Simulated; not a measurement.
# Simulated STM of WSi2N4, 2 layers, AB, part 2 of 3

Wanted: filled- and empty-state images of WSi2N4, 2 layers, AB.

Plane-wave DFT, PBE-D4, built-in PAW (the session's first sound run).

So far. Step 2 (Relaxing the slab): The lattice constant a goes from 2.920 to 2.889 Å.

## Step 3: Images and spectra

This step: plane-wave DFT, PBE-D4, built-in PAW; Tersoff-Hamann images.

In the Tersoff-Hamann model the current follows the density of the states between the Fermi level and the bias, at the tip's place. That density is a faint tail, so the mesh is dense, empty bands are added and converged tightly, and narrow windows give the spectrum.

The cell differs from the one that the last finished run ended in (c 65.802 → 34.043 Å).

input.yaml reads:

```yaml
crystal:
  lattice:
    - [2.8890457747, 0.0, 0.0]
    - [-1.4445228874, 2.5019870336, 0.0]
    - [0.0, 0.0, 34.043216513]
  atoms:
    - { symbol: "N", position: [0.0, 0.0, 0.2496826349] }
    - { symbol: Si, position: [0.3333333333, 0.6666666667, 0.2650096522] }
    - { symbol: "N", position: [0.3333333333, 0.6666666667, 0.3164302286] }
    - { symbol: W, position: [0.0, 0.0, 0.3534970356] }
    - { symbol: "N", position: [0.3333333333, 0.6666666667, 0.3905627183] }
    - { symbol: Si, position: [0.3333333333, 0.6666666667, 0.4419736058] }
    - { symbol: "N", position: [0.0, 0.0, 0.4571713992] }
    - { symbol: "N", position: [0.3333333333, 0.6666666667, 0.5427997438] }
    - { symbol: Si, position: [0.6666666667, 0.3333333333, 0.5580326252] }
    - { symbol: "N", position: [0.6666666667, 0.3333333333, 0.6094402785] }
    - { symbol: W, position: [0.3333333333, 0.6666666667, 0.6465018004] }
    - { symbol: "N", position: [0.6666666667, 0.3333333333, 0.6835697622] }
    - { symbol: Si, position: [0.6666666667, 0.3333333333, 0.734990278] }
    - { symbol: "N", position: [0.3333333333, 0.6666666667, 0.7503173651] }
kpoints:
  mp_grid: { grid: [24, 24, 1] }
hamiltonian:
  xc: pbe
  dispersion: d4
scf:
  occupations: { method: fermi_dirac, width: 0.05 }
  convergence: { dr2_threshold: 1.0e-09 }
  n_extra_bands: 22
efield:
  axis: 3
  dipole_correction: true
  ramp_position: 0.97
  ramp_width: 0.06
output:
  band_densities:
    - { e_range: [-1.0, 0] }
    - { e_range: [-1.5, 0] }
    - { e_range: [-2.5, 0] }
    - { e_range: [0, 1.0] }
    - { e_range: [0, 1.5] }
    - { e_range: [0, 2.5] }
    - { e_range: [-3.0, -2.8] }
    - { e_range: [-2.8, -2.6] }
    - { e_range: [-2.6, -2.4] }
    - { e_range: [-2.4, -2.2] }
    - { e_range: [-2.2, -2.0] }
    - { e_range: [-2.0, -1.8] }
    - { e_range: [-1.8, -1.6] }
    - { e_range: [-1.6, -1.4] }
    - { e_range: [-1.4, -1.2] }
    - { e_range: [-1.2, -1.0] }
    - { e_range: [-1.0, -0.8] }
    - { e_range: [-0.8, -0.6] }
    - { e_range: [-0.6, -0.4] }
    - { e_range: [-0.4, -0.2] }
    - { e_range: [-0.2, 0.0] }
    - { e_range: [0.0, 0.2] }
    - { e_range: [0.2, 0.4] }
    - { e_range: [0.4, 0.6] }
    - { e_range: [0.6, 0.8] }
    - { e_range: [0.8, 1.0] }
    - { e_range: [1.0, 1.2] }
    - { e_range: [1.2, 1.4] }
    - { e_range: [1.4, 1.6] }
    - { e_range: [1.6, 1.8] }
    - { e_range: [1.8, 2.0] }
    - { e_range: [2.0, 2.2] }
    - { e_range: [2.2, 2.4] }
    - { e_range: [2.4, 2.6] }
    - { e_range: [2.6, 2.8] }
    - { e_range: [2.8, 3.0] }
  band_residual_tolerance: 0.0001
  dos: { projected: true, e_range: [-5, 4] }
  write_potential: true
  write_density: true
  volumetric_format: npy
```

Started as:

```bash
dft run input.yaml --threads 2 --pin off --max-ram 3072MiB --backend cpu --events-out ev --progress --plain --runs-dir out
```

Numbers of over 12 decimals in the logs are rounded to 6 here.

The program printed:

```text
[...]
Crystal: 14 atoms, lattice volume = 246.076 Å³
Basis set: ecut = 420 eV, 4793 PW (Γ)
Bands: 64, of which v1, the nominal top of the filled ones, is band 42 counted from 1 (41 counted from 0)
Symmetry: 6 space group operations
[...]
k-points: 61 of 576 (time reversal used)
[...]
SCF iter   1: F=—  HF=-26401.936759 eV  |F-HF|=—  |Δ(HF+E_count)|=         —  Δρ=4.71e-3  dr2=6.18e-2  ethr=1.77e-3  p=0.001 e·Å  D=1.05e-3 V/Å  ΔV_dip=-0.04 eV  dr2_dipole=1.30e-4  V_vac-E_F(+/−)=4.00/4.04 eV  ⟨swp⟩=8.4  Hψ=21782  notcnv=0  defer=450
efield: sawtooth ramp at fractional position 0.9700 (set: `efield.ramp_position`, or a place that a band, a saddle search or an elastic batch's reference lends), width 0.0600; the density the first Hamiltonian is built on has a dipole p = 0.001 e·Å; the dipole correction subtracts the counter field D = 1.05e-3 V/Å, which shifts the + side's vacuum level by -0.04 eV against the − side's; the planar-averaged density in the ramp window peaks in size at 1.8e-5 e/Å³
[...]
SCF iter   2: F=—  HF=-26401.934589 eV  |F-HF|=—  |Δ(HF+E_count)|=   2.17e-3  Δρ=2.57e-3  dr2=1.31e-2  ethr=7.36e-5  p=0.005 e·Å  D=3.32e-3 V/Å  ΔV_dip=-0.11 eV  dr2_dipole=7.28e-6  V_vac-E_F(+/−)=3.86/3.98 eV  ⟨swp⟩=2.2  Hψ=6260  notcnv=0  defer=956
[...]
SCF iter  11: F=-26401.937136 eV  HF=-26401.937136 eV  |F-HF|=1.60e-10  |Δ(HF+E_count)|=  7.06e-10  Δρ=4.01e-7  dr2=3.80e-10  ethr=1.19e-12  p=0.006 e·Å  D=4.34e-3 V/Å  ΔV_dip=-0.15 eV  dr2_dipole=5.57e-13  V_vac-E_F(+/−)=4.04/4.19 eV  ⟨swp⟩=24.6  Hψ=26730  notcnv=0
SCF 1 converged in 11 iterations: F = -26401.937136 eV  dr2 = 3.80e-10
[...]
SCF converged after 11 iterations
Free energy (F): -26401.937136 eV
[...]
Internal energy: -26401.937136 eV  (E = F + TS)
E sigma→0 (E₀):  -26401.937136 eV
Fermi energy:    6.283261 eV
Dipole field:    D = 0.004340 V/Å  (p = 0.005902 e·Å, saw-weighted, corrected)
Work function:   Φ+ = 4.0448 eV   Φ− = 4.1926 eV
Levels:          The Fermi level and band energies are counted from a zero that moves with the ramp; work functions are not
[...]
--- Band table (eV; the first three rows and the last of 61) ---
  k-point 0: bands = [... 38 lower, 2.6504, 2.8546, 5.0004, 5.1725, 8.1193, 8.1193, 8.2665, 8.2665, ... 18 higher]
  k-point 1: bands = [... 38 lower, 2.6475, 2.8982, 4.9857, 5.1522, 8.0398, 8.1185, 8.1881, 8.2658, ... 18 higher]
  k-point 2: bands = [... 38 lower, 2.6897, 2.9451, 4.9154, 5.0710, 7.9082, 8.0665, 8.1182, 8.2654, ... 18 higher]
  k-point 60: bands = [... 38 lower, 3.3631, 3.5087, 4.6834, 4.8299, 7.4548, 7.6031, 8.4695, 8.5961, ... 18 higher]
--- Band densities, each state counted as filled ---
  window                                       electrons  max residual (eV)  cut levels
  e_range: [-1, 0]                              0.000000                  -           0
  e_range: [-1.5, 0]                            0.263889             3.8e-6           0
  e_range: [-2.5, 0]                            4.000000             4.0e-6           0
  e_range: [0, 1]                               0.000000                  -           0
  e_range: [0, 1.5]                             0.545139             3.4e-5           0
  e_range: [0, 2.5]                             8.506944             3.5e-5           0
  e_range: [-3, -2.8]                           0.256944             2.6e-6           0
  e_range: [-2.8, -2.6]                         0.006944             2.6e-6           0
  e_range: [-2.6, -2.4]                         0.697917             2.6e-6           0
  e_range: [-2.4, -2.2]                         1.239583             3.6e-6           0
  e_range: [-2.2, -2]                           0.791667             4.0e-6           0
  e_range: [-2, -1.8]                           0.500000             3.2e-6           0
  e_range: [-1.8, -1.6]                         0.402778             3.6e-6           0
  e_range: [-1.6, -1.4]                         0.173611             3.8e-6           0
  e_range: [-1.4, -1.2]                         0.149306             3.7e-6           0
  e_range: [-1.2, -1]                           0.045139             3.1e-6           0
  e_range: [-1, -0.8]                           0.000000                  -           0
  e_range: [-0.8, -0.6]                         0.000000                  -           0
  e_range: [-0.6, -0.4]                         0.000000                  -           0
  e_range: [-0.4, -0.2]                         0.000000                  -           0
  e_range: [-0.2, 0]                            0.000000                  -           0
  e_range: [0, 0.2]                             0.000000                  -           0
  e_range: [0.2, 0.4]                           0.000000                  -           0
  e_range: [0.4, 0.6]                           0.000000                  -           0
  e_range: [0.6, 0.8]                           0.000000                  -           0
  e_range: [0.8, 1]                             0.000000                  -           0
  e_range: [1, 1.2]                             0.038194             2.6e-5           0
  e_range: [1.2, 1.4]                           0.204861             2.7e-5           0
  e_range: [1.4, 1.6]                           1.385417             3.4e-5           0
  e_range: [1.6, 1.8]                           1.989583             3.4e-5           0
  e_range: [1.8, 2]                             1.263889             3.1e-5           0
  e_range: [2, 2.2]                             0.881944             2.8e-5           0
  e_range: [2.2, 2.4]                           1.631944             3.5e-5           0
  e_range: [2.4, 2.6]                           1.965278             3.5e-5           0
  e_range: [2.6, 2.8]                           1.281250             3.1e-5           0
  e_range: [2.8, 3]                             0.777778             3.0e-5           0
```

The job ended after 26 s (2 threads of AMD EPYC 9R45, shared host; peak memory 1.3 GiB).

This step gave:

```
gap on the k-mesh              : 2.227 eV
dipole along the normal        : 0.005902 e·Å
decay constant at -1.5 V       : 1.167 Å⁻¹
decay constant at -2.5 V       : 1.311 Å⁻¹
decay constant at +1.5 V       : 1.398 Å⁻¹
decay constant at +2.5 V       : 0.8115 Å⁻¹
step between the vacuum levels : -0.1477 eV
ionisation energy, upper face  : 5.156 eV
electron affinity, upper face  : 2.928 eV
ionisation energy, lower face  : 5.303 eV
```

Tip height over the top atom over a1 and a2. Constant current at the density 2.555e-07 e/Å^3, sample bias +1.5 V.

Ten even steps from '0' (3.61 Å) to '9' (4.21 Å):
```
01234556666665543210
12234455666554432211
23344455555544433222
34444444544444443333
55444444444444555555
55554444444555566666
66554444445566677776
76655444556677788877
76654444566778888887
76654445667889999988
76554455678899999988
76544456778999999987
65444456789999999987
55444556789999999876
54334567889999998876
33233567889999988765
22223567889999887653
11123567788888776532
00123566778877665321
00123556777776553210
```
Columns: a1 from 0 to 0.95; rows upwards: a2 from 0 to 0.95.

Tip height over the top atom over a1 and a2. Constant current at the density 6.394e-04 e/Å^3, sample bias +2.5 V.

Values in Å, 12 rows by 16 columns, each cell a mean:
```
2.40 2.41 2.42 2.44 2.47 2.48 2.50 2.50 2.50 2.49 2.48 2.46 2.44 2.42 2.40 2.40
2.42 2.43 2.44 2.45 2.46 2.47 2.48 2.48 2.47 2.47 2.46 2.45 2.44 2.43 2.42 2.42
2.46 2.46 2.46 2.46 2.46 2.46 2.46 2.46 2.46 2.46 2.46 2.46 2.46 2.46 2.46 2.46
2.49 2.48 2.47 2.46 2.46 2.45 2.45 2.46 2.47 2.48 2.49 2.50 2.50 2.51 2.50 2.50
2.51 2.50 2.48 2.47 2.46 2.45 2.46 2.47 2.49 2.51 2.52 2.54 2.54 2.54 2.54 2.53
2.53 2.50 2.48 2.47 2.46 2.46 2.48 2.50 2.53 2.54 2.56 2.57 2.57 2.57 2.56 2.55
2.52 2.49 2.47 2.46 2.46 2.48 2.50 2.53 2.56 2.58 2.59 2.60 2.60 2.59 2.57 2.55
2.50 2.47 2.46 2.45 2.47 2.49 2.52 2.55 2.58 2.59 2.60 2.60 2.60 2.58 2.56 2.53
2.47 2.45 2.44 2.45 2.47 2.50 2.53 2.56 2.58 2.60 2.60 2.60 2.58 2.56 2.54 2.51
2.43 2.42 2.42 2.44 2.47 2.51 2.53 2.56 2.58 2.59 2.58 2.57 2.55 2.53 2.49 2.46
2.40 2.40 2.41 2.44 2.47 2.50 2.53 2.55 2.56 2.56 2.56 2.54 2.51 2.48 2.45 2.42
2.39 2.39 2.41 2.44 2.47 2.50 2.52 2.53 2.54 2.53 2.52 2.50 2.47 2.44 2.42 2.40
```
Columns: a1 from 0 to 0.95; rows upwards: a2 from 0 to 0.95.

Tip height over the top atom over a1 and a2. Constant current at the density 5.651e-05 e/Å^3, sample bias +2.5 V.

Ten even steps from '_' (3.986 Å) to '@' (4.013 Å):
```
____....::--==++++****++++==--::....____
__....::--====++++++++++====--::....____
....::::--================--::::........
::::----==================----::::::::::
----========================------------
========================================
++++++================++++++++++++++++++
**++++==============++++****##########**
****++============++****####%%%%%%%%####
##**++==========++**####%%%%%%%%%%%%%%##
**++++========++++**##%%%%@@@@@@@@%%%%##
**++==========++**##%%%%@@@@@@@@@@%%%%##
++====----====++**##%%@@@@@@@@@@@@%%##**
==----::----==++##%%%%@@@@@@@@@@%%%%##++
--::::::::--==++##%%%%@@@@@@@@%%%%##++==
::......::--==++##%%%%@@@@@@%%%%##++==--
........::--==++##%%%%%%%%%%%%##++==--::
______..::--==++####%%%%%%####++==--::..
______..::--==++**########**++==--::..__
______..::--==++****##****++==--::..____
```
Columns: a1 from 0 to 0.95; rows upwards: a2 from 0 to 0.95.

Tip height over the top atom over a1 and a2. Constant current at the density 2.436e-05 e/Å^3, sample bias -2.5 V.

Ten even steps from '_' (2.24 Å) to '@' (2.63 Å):
```
__..::--==++**##%%%%%%%%##**++==--::..__
..::--==++**##%%%%%%%%%%##**++==--::..__
::--==++####%%%%@@@@%%%%####++==--::....
--==++####%%@@@@@@@@@@%%####++==----::--
==++**##%%@@@@@@@@@@@@%%##**++====----==
****##%%@@@@@@@@@@@@@@%%##****++======++
**##%%%%@@@@@@@@@@@@%%%%##****++++++++**
##%%%%@@@@@@@@@@@@@@%%%%##****++++++****
##%%%%@@@@@@@@@@@@%%%%####****++++****##
##%%%%%%@@@@@@%%%%%%####**************##
##%%%%%%%%%%%%%%%%####****************##
####################******************##
******####******************************
**++++++++++****************************
============++++++++************++++++++
----------====++++++**********++++++====
::::::::----==++++************++++==----
........::--==++**************++==--::..
______..--==++****########****++==--..__
____..::--==****##########****==--::..__
```
Columns: a1 from 0 to 0.95; rows upwards: a2 from 0 to 0.95.

The density is 0 e/Å³ all over the map of a1 and a2.

The local density of states 4 A over the top atom by energy, zero at the Fermi level of the run, which the smearing sets inside the gap; values in e/(Å³ eV):

| energy (eV) | mean over the cell | over N (atom 14) | over Si (atom 13) |
| --- | --- | --- | --- |
| -2.90 | 4.4e-8 | 1.2e-7 | 7.6e-9 |
| -2.70 | 1.0e-15 | 1.3e-17 | 1.1e-17 |
| -2.30 | 1.7e-7 | 2.2e-7 | 1.8e-7 |
| -2.10 | 5.3e-8 | 8.5e-8 | 5.1e-8 |
| -1.70 | 1.3e-7 | 1.4e-7 | 1.2e-7 |
| -1.50 | 3.4e-7 | 3.5e-7 | 3.4e-7 |
| -1.30 | 9.5e-7 | 9.6e-7 | 9.5e-7 |
| -0.90 | 0 | 0 | 0 |
| -0.70 | 0 | 0 | 0 |
| -0.50 | 0 | 0 | 0 |
| -0.10 | 0 | 0 | 0 |
| 0.10 | 0 | 0 | 0 |
| 0.50 | 0 | 0 | 0 |
| 0.70 | 0 | 0 | 0 |
| 0.90 | 0 | 0 | 0 |
| 1.30 | 5.0e-7 | 3.2e-7 | 9.8e-7 |
| 1.50 | 6.3e-5 | 6.4e-5 | 6.4e-5 |
| 1.70 | 2.2e-5 | 2.2e-5 | 2.3e-5 |
| 2.10 | 8.8e-6 | 8.4e-6 | 1.0e-5 |
| 2.30 | 1.6e-4 | 1.6e-4 | 1.6e-4 |
| 2.70 | 4.0e-5 | 3.9e-5 | 4.1e-5 |
| 2.90 | 2.5e-4 | 2.5e-4 | 2.6e-4 |

States from 0 to 2.5 eV. Table of planar mean of the window's density by height over the top atom:

| height over the top atom (Å) | planar mean of the window's density (e/Å³) |
| --- | --- |
| 1.50 | 0.00346 |
| 1.75 | 0.00220 |
| 2.00 | 0.00144 |
| 2.25 | 9.6e-4 |
| 2.50 | 6.4e-4 |
| 2.75 | 4.3e-4 |
| 3.00 | 2.9e-4 |
| 3.25 | 1.9e-4 |
| 3.50 | 1.3e-4 |
| 3.75 | 8.5e-5 |
| 4.00 | 5.7e-5 |
| 4.25 | 3.8e-5 |
| 4.50 | 2.5e-5 |
| 4.75 | 1.7e-5 |
| 5.00 | 1.1e-5 |
| 5.25 | 7.6e-6 |
| 5.50 | 5.1e-6 |
| 5.75 | 3.4e-6 |
| 6.00 | 2.3e-6 |
| 6.25 | 1.6e-6 |
| 6.50 | 1.1e-6 |
| 6.75 | 7.4e-7 |

Projected DOS per atom over height of the atomic layer and energy from the Fermi level. Layers: N Si N W N Si N N Si N W N Si N from below.

Ten even steps from '_' (0.00 states/eV) to '@' (2.31 states/eV), each cell a mean:
```
__....==....____....++....__
______==____________==______
______**____________++______
..::..%%..::..__....%%....__
__....==....____..__++__..__
..::..%%..::....::::@@::::..
____________________..______
____________________________
____________________________
____________________________
____________________________
____________________________
____________________________
______::____________..______
______++____________--______
______##__________..@@..____
____________________________
..__..__..__....__________..
++__++..==__++==__--__==__--
--__==::==__::--__++::==__==
--__==::--__::::__--::--__::
::__--::--__::::__--::--__::
```
Columns: height of the atomic layer (Å) from 8.5 to 25.5 (not evenly spaced); rows upwards: energy from the Fermi level (eV) from -4.97 to 3.92.

Band density in the ca plane at fractional y = 0.667, with atoms of Si and N and W within 0.2 Å of it.

Ten steps, logarithmic in the rise over the least value, from '0' (0.00 × 1e-2 Å⁻³) to '9' (3.80 × 1e-2 Å⁻³), each cell a mean:
```
31000110000000001221111453011221000000000000
31000110000000001221111453011221000000000000
22210000000000000111231563331110000000000000
45541000000011231002466675653100231100000000
78762111000023463113689768974212553210000000
78762121000023564113689769974212563210000000
45542000000012332002576676763101332100000000
22220000000000000001332563331000000000000000
```
Columns run along c (16.0 Å, from fractional 0.39 to 0.86 of the cell), rows up along a (2.9 Å). Atoms in or near the plane, at fractional coordinates: Si at (0.44, 0.33), N at (0.54, 0.33), W at (0.65, 0.33), N at (0.75, 0.33).

Band density in the ca plane at fractional y = 0.667, with atoms of Si and N and W within 0.2 Å of it.

Ten steps, logarithmic in the rise over the least value, from '0' (0.00 Å⁻³) to '9' (0.27 Å⁻³), each cell a mean:
```
00000000000000000001111101244589854321011111
00000000000000000001111101244589854321011111
00000000000000000001110122344578744432210110
00000000000000000000110134566456556654310110
00000000000000000000111146777623267776411110
00000000000000000000111146777622267876411110
00000000000000000000110135566556556655310110
00000000000000000000110123344478744433210110
```
Columns run along c (16.0 Å, from fractional 0.02 to 0.49 of the cell), rows up along a (2.9 Å). Atoms in or near the plane, at fractional coordinates: Si at (0.27, 0.33), N at (0.32, 0.33), N at (0.39, 0.33), Si at (0.44, 0.33).

Band density in the ca plane at fractional y = 0.667, with atoms of Si and N and W within 0.2 Å of it.

Ten steps, logarithmic in the rise over the least value, from '0' (0.00 × 1e-2 Å⁻³) to '9' (8.52 × 1e-2 Å⁻³), each cell a mean:
```
11233311001134456542123454222345544321000000
11233310001134556542223454222345554321000000
01233332111123344431123664221234433210000000
11223344321013443211356675642112343210000000
21112355421013563112589779964102564200000000
21112355421013664113589879974102564200000000
21123344321013443112466676652112343200000000
01233332211123344321123674221233333210000000
```
Columns run along c (16.0 Å, from fractional 0.39 to 0.86 of the cell), rows up along a (2.9 Å). Atoms in or near the plane, at fractional coordinates: Si at (0.44, 0.33), N at (0.54, 0.33), W at (0.65, 0.33), N at (0.75, 0.33).

Over the biases and setpoints the corrugation runs from 0.0091 to 0.60 Å.

(Continued in part 3 of 3.)

[Logs are printed without paths, hosts, clocks, repeated set-up lines and the standing remarks that a program may print on its own settings, such as how far it seeks lower states.]

[Hosts, paths, dates, database ids (printed as entryN), source tags and the programs' standing remarks are cut or masked in the printed files.]
